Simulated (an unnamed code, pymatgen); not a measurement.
# Powder indexing, worked

The list is the powder pattern of one crystalline phase, taken with neutrons of λ = 1.909 Å (absorption by In left out). Its formula is InFeF3.

Simulated with pymatgen: kinematic powder neutron diffraction, constant wavelength, bound coherent scattering lengths of natural elements, Lorentz factor 1/(sin² θ cos θ), nuclear scattering alone; no thermal factor. Listed are lines of intensity 2 or more between 10° and 75°.

2θ in degrees (relative intensity): 26.686 (24), 26.713 (48), 38.094 (13), 38.136 (6.2), 38.138 (6.2), 38.140 (12), 47.117 (9.3), 47.154 (19), 47.194 (9.3), 54.975 (50), 55.035 (100), 62.115 (11), 62.157 (11), 62.179 (11), 62.202 (11), 62.204 (11), 62.221 (11), 68.811 (2.4), 68.867 (4.8), 68.870 (4.8), 68.895 (4.8), 68.925 (4.8), 68.932 (2.4), 68.957 (4.8)

**Task.** Index the lines, give the cell and say what the absences tell of the space group.

The lines index on monoclinic axes, where 1/d² = h²a*² + k²b*² + l²c*² + 2hl a*c* cos β*. Least squares over the listed lines gives a*² = 0.029289, b*² = 0.029286, c*² = 0.058457 and 2a*c* cos β* = 0.000135 Å⁻².

```
2θ (°)  1/d² obs     hkl  1/d² calc
26.686   0.05846     001    0.05846
26.713   0.05857     110    0.05858
38.094   0.11690  1 1 -1    0.11690
38.136   0.11714     020    0.11715
38.138   0.11716     200    0.11716
38.140   0.11717     111    0.11717
47.117   0.17534  2 0 -1    0.17534
47.154   0.17560     021    0.17560
47.194   0.17588     201    0.17588
54.975   0.23383     002    0.23383
55.035   0.23430     220    0.23430
62.115   0.29213  1 1 -2    0.29213
62.157   0.29249  2 2 -1    0.29249
62.179   0.29267     112    0.29267
62.202   0.29287     130    0.29287
62.204   0.29288     310    0.29289
62.221   0.29303     221    0.29303
68.811   0.35044  2 0 -2    0.35044
68.867   0.35094  3 1 -1    0.35094
68.870   0.35097     022    0.35097
68.895   0.35119  1 3 -1    0.35119
68.925   0.35146     131    0.35146
68.932   0.35152     202    0.35152
68.957   0.35175     311    0.35175
```

Cell: a = 5.8432 Å, b = 5.8434 Å, c = 4.1360 Å, β = 90.09°; volume 141.2 Å³. Other choices of a and c in the same plane describe the same lattice.

All indices obey h+k=2n, so the lattice is C-centred (C). The space group sets no further condition on zones or rows. Absences alone leave C2, Cm and C2/m; intensities must choose among them.

In the model, 2 formula units of InFeF3 fill the cell, 14.1 Å³ a site, density 5.35 g/cm³.

The pattern was computed from this structure, InFeF3, Cm (no. 8):

| site | atom | x | y | z |
| --- | --- | --- | --- | --- |
| 2a | In | 0.0026 | 0 | 0.9857 |
| 2a | Fe | 0.5024 | 0 | 0.4856 |
| 4b | F | 0.2524 | 0.7500 | 0.4856 |
| 2a | F | 0.5023 | 0 | 0.9856 |

The structure is made up (other elements in a known structure type) and was relaxed with DFT (PBEsol) in that symmetry; it need not be stable.

Wall times of the underlying runs (InFeF3), all on 4 threads of Arm Neoverse V2, shared host:

| program | run | level | atoms | k-mesh | cutoff | wall time |
| --- | --- | --- | --- | --- | --- | --- |
| pymatgen | neutron powder pattern | – | – | – | – | 1.1 s |
| unnamed code | cell relaxation | PBEsol, spin-polarised | 5 | 7×7×7 | 420 eV | 2.5 min |

[Logs are printed without paths, hosts, clocks, repeated set-up lines and the standing remarks that a program may print on its own settings, such as how far it seeks lower states.]

[A formula made up here can match a known compound.]
